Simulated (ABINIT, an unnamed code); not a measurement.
# A GW run on MgH2 (P4_2/mnm) in ABINIT, with inputs changed

Aim: change inputs of a GW run on MgH2 (P4_2/mnm) and see what moves.

Calculated with ABINIT 10.8.3; PBE and many-body steps on it, plane waves.

### 1. The starting structure

It takes space group P4_2/mnm (No. 136, tetragonal). Conventional cell: a = 4.517 Å, b = 4.517 Å, c = 3.020 Å, α = 90.00°, β = 90.00°, γ = 90.00°. Nearest to Mg lie 6 H at 1.95 Å. H has 3 Mg at 1.95 Å nearest. Farther neighbours are not listed.

Structure file:

```cif
data_structure
_symmetry_space_group_name_H-M 'P 1'
_symmetry_Int_Tables_number 1
_cell_length_a 4.5168
_cell_length_b 4.5168
_cell_length_c 3.0205
_cell_angle_alpha 90.000
_cell_angle_beta 90.000
_cell_angle_gamma 90.000
_cell_volume 61.62
loop_
_atom_site_label
_atom_site_type_symbol
_atom_site_fract_x
_atom_site_fract_y
_atom_site_fract_z
_atom_site_occupancy
Mg1 Mg 0.00000 0.00000 0.00000 1
Mg2 Mg 0.50000 0.50000 0.50000 1
H3 H 0.30600 0.30600 0.00000 1
H4 H 0.19400 0.80600 0.50000 1
H5 H 0.69400 0.69400 0.00000 1
H6 H 0.80600 0.19400 0.50000 1
```

The cell and positions come from the Crystallography Open Database and are kept as given unless a step says otherwise.

### 2. Screening, 4×4×4 mesh, 173 bands, screening to 176.9 eV

This step: ABINIT 10.8.3; RPA screening on PBE, plane waves, norm-conserving pseudopotentials.

The RPA dielectric matrix is built and inverted for each q.

run.abi

```
acell 3*1.0 Angstrom
rprim 
  4.516800000000 0.000000000000 0.000000000000
  0.000000000000 4.516800000000 0.000000000000
  0.000000000000 0.000000000000 3.020500000000
ntypat 2
znucl 12 1
natom 6
typat 1 1 2 2 2 2
xred 
  0.000000000000 0.000000000000 0.000000000000
  0.500000000000 0.500000000000 0.500000000000
  0.306000000000 0.306000000000 0.000000000000
  0.194000000000 0.806000000000 0.500000000000
  0.694000000000 0.694000000000 0.000000000000
  0.806000000000 0.194000000000 0.500000000000
pp_dirpath "pseudos"
pseudos "Mg.upf, H.upf"
ecut 38
ngkpt 4 4 4
nshiftk 1
shiftk 0 0 0
kptopt 1
chksymbreak 0
istwfk *1
occopt 1
irdwfk 1
optdriver 3
nband 173
ecuteps 6.5
inclvkb 2
awtr 1
symchi 1
indata_prefix "in"
outdata_prefix "out"
tmpdata_prefix "tmp"
```

The run is started by

```
$ OMP_NUM_THREADS=1 mpirun -n 8 abinit run.abi > log
```

Output:

```text
.Version 10.8.3 of ABINIT. v10.8.2 released Aug 2026.

 Symmetries : space group P4_2/m n m (#136); Bravais tP (primitive tetrag.)
[... echo of the input left out ...]
== DATASET  1 ==================================================================
-   mpi_nproc: 8, omp_nthreads: 1 (-1 if OMP is not activated)

--- !DatasetInfo
iteration_state: {dtset: 1, }
dimensions: {natom: 6, nkpt: 18, mband: 173, nsppol: 1, nspinor: 1, nspden: 1, mpw: 4696, }
cutoff_energies: {ecut:  38.0, pawecutdg:  -1.0, }
electrons: {nelect:   2.40000000E+01, charge:   0.00000000E+00, occopt:   1.00000000E+00, tsmear:   1.00000000E-02, }

 SCREENING: Calculation of the susceptibility and dielectric matrices

 Based on a program developped by R.W. Godby, V. Olevano, G. Onida, and L. Reining.
 Incorporated in ABINIT by V. Olevano, G.-M. Rignanese, and M. Torrent.
.Using double precision arithmetic ; gwpc =  8

[... cell and pseudopotentials left out ...]
--------------------------------------------------------------------------------

 ==== K-mesh for the wavefunctions ====
 Number of points in the irreducible wedge :    18
[... list of points left out ...]
 Together with 16 symmetry operations and time-reversal symmetry
 yields    64 points in the full Brillouin Zone.

 ==== Q-mesh for the screening function ====
 Number of points in the irreducible wedge :    18
[... list of points left out ...]
 Together with 16 symmetry operations and time-reversal symmetry
 yields    64 points in the full Brillouin Zone.

 setmesh: FFT mesh size selected  =    36x   36x   24
          total number of points  =        31104

 vcoul_init : cutoff-mode = AUXILIARY_FUNCTION
 q-points for optical limit:   1
     1)      0.000010    0.000020    0.000030

- screening: taking advantage of time-reversal symmetry
- Maximum band index for partially occupied states nbvw = 12
- Remaining bands to be divided among processors   nbcw = 161
- Number of bands treated by each node ~20

 Number of electrons calculated from density =   24.0000; Expected =   24.0000
 average of density, n =  0.057713
 r_s =    1.6053
 omega_plasma =   23.1736 [eV]

 calculating chi0 at frequencies [eV] :
  1    0.000000E+00    0.000000E+00
  2    0.000000E+00    2.317355E+01

--------------------------------------------------------------------------------
  q-point number  1        q = ( 0.000000, 0.000000, 0.000000) [r.l.u.]
--------------------------------------------------------------------------------
[... chi0 elements left out ...]
 For q-point:  0.000010 0.000020 0.000030
  dielectric constant =   3.6619
  dielectric constant without local fields =   4.0598

  Average fulfillment of the sum rule on Im[epsilon] for q-point    1 :     66.91  [%]
[... wings left out ...]
  q-point number  2        q = ( 0.250000, 0.000000, 0.000000) [r.l.u.]
--------------------------------------------------------------------------------
[... chi0 elements left out ...]
  Average fulfillment of the sum rule on Im[epsilon] for q-point    2 :     73.54  [%]

 [... 16 further q-points ...]
```

Wall time 2 min (8 MPI ranks of Arm Neoverse V1, shared host); peak memory 3.2 GiB; 16 min of CPU time.

This step gave:

```
ε∞ with local fields, on this mesh, along the program's q direction : 3.662
the same without local fields                                       : 4.060
plasma frequency                                                    : 23.17 eV
plane waves in the screening matrix                                 : 315
```

Local fields lower ε∞ by 10 %. On a Γ-centred mesh this coarse the value itself is usually too large, while a short band sum pulls it down.

### 3. Base

The self-energy is evaluated for the states that the input lists, and the levels follow from it, in one-shot runs by the linearised quasiparticle equation.

This step: G0W0 on PBE, plane waves, norm-conserving pseudopotentials.

run.abi, as its differences from that of step 2:

```diff
@@ -27,8 +27,21 @@
 irdwfk 1
-optdriver 3
+optdriver 4
 nband 173
+gwcalctyp 0
+ecutsigx 38
+symsigma 1
+nkptgw 4
+kptgw 
+  0.2500000000 0.0000000000 0.0000000000
+  0.5000000000 0.5000000000 0.5000000000
+  0.2500000000 0.2500000000 0.5000000000
+  0.0000000000 0.0000000000 0.0000000000
+bdgw 
+  11 14
+  11 14
+  11 14
+  10 14
 ecuteps 6.5
-inclvkb 2
-awtr 1
-symchi 1
+irdscr 1
+ppmodel 1
 indata_prefix "in"
```

Output:

```text
.Version 10.8.3 of ABINIT. v10.8.2 released Aug 2026.

 Symmetries : space group P4_2/m n m (#136); Bravais tP (primitive tetrag.)
[... echo of the input left out ...]
== DATASET  1 ==================================================================
-   mpi_nproc: 8, omp_nthreads: 1 (-1 if OMP is not activated)

--- !DatasetInfo
iteration_state: {dtset: 1, }
dimensions: {natom: 6, nkpt: 18, mband: 173, nsppol: 1, nspinor: 1, nspden: 1, mpw: 4696, }
cutoff_energies: {ecut:  38.0, pawecutdg:  -1.0, }
electrons: {nelect:   2.40000000E+01, charge:   0.00000000E+00, occopt:   1.00000000E+00, tsmear:   1.00000000E-02, }

 SIGMA: Calculation of the GW corrections

 Based on a program developped by R.W. Godby, V. Olevano, G. Onida, and L. Reining.
 Incorporated in ABINIT by V. Olevano, G.-M. Rignanese, and M. Torrent.
.Using double precision arithmetic ; gwpc =  8

[... cell and pseudopotentials left out ...]
--------------------------------------------------------------------------------

 ==== K-mesh for the wavefunctions ====
 Number of points in the irreducible wedge :    18
[... list of points left out ...]
 Together with 16 symmetry operations and time-reversal symmetry
 yields    64 points in the full Brillouin Zone.

 ==== Q-mesh for screening function ====
 Number of points in the irreducible wedge :    18
[... list of points left out ...]
 Together with 16 symmetry operations and time-reversal symmetry
 yields    64 points in the full Brillouin Zone.

 vcoul_init : cutoff-mode = AUXILIARY_FUNCTION
 q-points for optical limit:   1
     1)      0.000010    0.000020    0.000030
 setmesh: FFT mesh size selected  =    48x   48x   32
          total number of points  =        73728

 Number of electrons calculated from density =   24.0000; Expected =   24.0000
 average of density, n =  0.057713
 r_s =    1.6053
 omega_plasma =   23.1736 [eV]

 === KS Band Gaps ===
  >>>> For spin  1
   Minimum direct gap =   4.6658 [eV], located at k-point      :   0.2500  0.2500  0.5000
   Fundamental gap    =   3.8953 [eV], Top of valence bands at :   0.2500  0.0000  0.0000
                                       Bottom of conduction at :   0.5000  0.5000  0.5000
 SIGMA fundamental parameters:
 PLASMON POLE MODEL  1
 number of plane-waves for SigmaX                 4651
 number of plane-waves for SigmaC and W            315
 number of plane-waves for wavefunctions          4651
 number of bands                                   173
 number of independent spin polarizations            1
 number of spinorial components                      1
 number of k-points in IBZ                          18
 number of q-points in IBZ                          18
 number of symmetry operations                      16
 number of k-points in BZ                           64
 number of q-points in BZ                           64
 number of frequencies for dSigma/dE                 9
 frequency step for dSigma/dE [eV]                0.25
 number of omega for Sigma on real axis              0
 max omega for Sigma on real axis  [eV]           0.00
 zcut for avoiding poles [eV]                     0.10

 EPSILON^-1 parameters (SCR file):
 dimension of the eps^-1 matrix on file            315
 dimension of the eps^-1 matrix used               315
 number of plane-waves for wavefunctions          4651
 number of bands                                   173
 number of q-points in IBZ                          18
 number of frequencies                               2
 number of real frequencies                          1
 number of imag frequencies                          1

 matrix elements of self-energy operator (all in [eV])

 Perturbative Calculation

--- !SelfEnergy_ee
iteration_state: {dtset: 1, }
kpoint     : [   0.250,    0.000,    0.000, ]
spin       : 1
KS_gap     :    4.798
QP_gap     :    6.766
Delta_QP_KS:    1.968
data: !SigmaeeData |
     Band     E0 <VxcDFT>   SigX SigC(E0)      Z dSigC/dE  Sig(E)    E-E0       E
       11  -0.710 -11.185 -15.060   1.995   0.774  -0.291 -12.641  -1.456  -2.166
       12   0.402 -11.630 -15.054   1.670   0.781  -0.280 -13.000  -1.370  -0.968
       13   5.200  -8.565  -4.388  -3.449   0.822  -0.216  -7.966   0.599   5.798
       14   6.926  -8.266  -3.848  -3.704   0.816  -0.226  -7.684   0.582   7.508

--- !SelfEnergy_ee
iteration_state: {dtset: 1, }
kpoint     : [   0.500,    0.500,    0.500, ]
spin       : 1
KS_gap     :    4.769
QP_gap     :    6.907
Delta_QP_KS:    2.138
data: !SigmaeeData |
     Band     E0 <VxcDFT>   SigX SigC(E0)      Z dSigC/dE  Sig(E)    E-E0       E
       11  -0.472 -11.049 -14.865   1.927   0.776  -0.288 -12.516  -1.467  -1.939
       12  -0.472 -11.049 -14.865   1.927   0.776  -0.288 -12.516  -1.467  -1.939
[...]
--- !SelfEnergy_ee
iteration_state: {dtset: 1, }
kpoint     : [   0.250,    0.250,    0.500, ]
spin       : 1
KS_gap     :    4.666
QP_gap     :    6.748
Delta_QP_KS:    2.083
data: !SigmaeeData |
     Band     E0 <VxcDFT>   SigX SigC(E0)      Z dSigC/dE  Sig(E)    E-E0       E
[...]
--- !SelfEnergy_ee
iteration_state: {dtset: 1, }
kpoint     : [   0.000,    0.000,    0.000, ]
spin       : 1
KS_gap     :    5.246
QP_gap     :    6.963
Delta_QP_KS:    1.717
data: !SigmaeeData |
     Band     E0 <VxcDFT>   SigX SigC(E0)      Z dSigC/dE  Sig(E)    E-E0       E
[...]
12  -0.039 -11.484 -14.821   1.648   0.779  -0.283 -12.800  -1.316  -1.355
       13   5.207  -6.816  -2.910  -3.423   0.829  -0.206  -6.416   0.400   5.608
       14   5.547  -9.978  -5.729  -3.434   0.814  -0.229  -9.315   0.662   6.210

== END DATASET(S) ==============================================================
================================================================================

 -outvars: echo values of variables after computation  --------
           etotal      0.0000000000E+00
            nband         173
             nkpt          18
          spgroup         136
 [... the other variables as echoed above ...]

 Calculation completed.
```

Run time: 48 s. Hardware: 8 MPI ranks; peak memory 3.2 GiB.

This step gave:

* G0W0 gap on the mesh: 5.936 eV
* starting gap on the mesh: 3.895 eV
* k of the valence top: 0.25, 0, 0
* k of the conduction bottom: 0.5, 0.5, 0.5
* Z at the valence top: 0.781
* Z at the conduction bottom: 0.821
* least direct G0W0 gap on the computed points: 6.748 eV

The gap on the mesh goes from 3.90 eV to 5.94 eV, a correction of +2.04 eV.

(Continued in part 2 of 2.)

[Paths, hosts, dates, memory and timing lines, banners, echoed tables and standing remarks are left out of the program output.]

[Logs are printed without paths, hosts, clocks, repeated set-up lines and the standing remarks that a program may print on its own settings, such as how far it seeks lower states.]

[Runs of the session that timed out or met a known fault of the program may be left out.]

[Hosts, paths, dates, database ids (printed as entryN), source tags and the programs' standing remarks are cut or masked in the printed files.]

[G0W0 gaps are taken among the corrected bands and points alone; a level outside them can change the order at an edge.]

[Where the unnamed code stands beside ABINIT at settings called matched, ABINIT's density can come from a denser mesh and the files from another edition; pairs whose starting gaps differed by over 0.03 eV were left out, so agreement reads better than it is.]
